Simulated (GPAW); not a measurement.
# 1T-ZrSeTe monolayer: dipole along the normal against field, fitted and tested on a withheld row

System: 1T-ZrSeTe monolayer, 1 Te, 1 Zr and 1 Se in the cell. Cell as run: a = 3.877, b = 3.877, c = 17.370 Å, angles 90.0, 90.0, 120.0°, 3 atoms. From the study “1T-ZrSeTe monolayer in an electric field”.

Method: GPAW, PAW setups; layer in a repeated cell with vacuum, relaxation of atoms and in-plane cell; induced dipole against applied field (GPAW 26.7.0). Settings shared by all rows: cutoff 400 eV. A level lies at the Fermi level, so the layer came out without a gap at this level of theory, however far the next level lies. The layer's cell and atoms come from the relaxation; spin-orbit coupling and temperature are left out.

Results; the value marked ? is withheld:

```
field (V/Å)  dipole along the normal (e·Å)
       -0.2                        -0.0827
       -0.1                        -0.0421
      -0.05                        -0.0218
          0                        -0.0017
       0.05                              ?
        0.1                         0.0392
        0.2                         0.0798
        0.3                         0.1206
```

Q: Choose a law, fit it, and give the withheld dipole along the normal (field = 0.05 V/Å).

**Law.** In a weak field the induced dipole is proportional to the field, so the points should lie on a straight line whose intercept is the permanent dipole. In symbols, p = c0 + c1 F, with dipole along the normal in e·Å.

**Fit.** Least squares on 7 rows: the means are 0.0357143 for F and 0.0130429 for the value; the sums about the means are Sxx = 0.183571 and Sxy = 0.0746393. So c1 = Sxy/Sxx = 0.406595 and c0 = 0.0130429 − c1 × 0.0357143 = -0.0014784.

```
field (V/Å)  computed       fit  computed − fit
       -0.2   -0.0827  -0.08280         0.00010
       -0.1   -0.0421  -0.04214         0.00004
      -0.05   -0.0218  -0.02181         0.00001
          0   -0.0017  -0.00148        -0.00022
        0.1    0.0392   0.03918         0.00002
        0.2    0.0798   0.07984        -0.00004
        0.3    0.1206   0.12050         0.00010
```

The slope, 0.407 e Å²/V, is the response of the cell; times 14.40 eV Å it is a polarisability volume α of 5.85 Å³. Over the cell's area of 13.02 Å², 4πα/A = 5.65 Å, which in a slab model is d (1 − 1/ε).

**Prediction.** At field = 0.05 V/Å the law predicts 0.01885 e·Å. The computed value is 0.0189 e·Å, within one unit of its last digit of the prediction. The row lies between fitted rows, so this is an interpolation. The miss is of the size of the rounding of the printed values.

Wall times in the study that this comes from, which may hold more runs than are used here (GPAW, whole script, PBE, ZrTeSe, 3 atoms, k-mesh 9×9, cutoff 400 eV): 8 runs, 17 to 50 s each, on 1 thread of Arm Neoverse V2, shared host.

[Logs are printed without paths, hosts, clocks, repeated set-up lines and the standing remarks that a program may print on its own settings, such as how far it seeks lower states.]

[Hosts, paths, dates, database ids (printed as entryN), source tags and the programs' standing remarks are cut or masked in the printed files.]
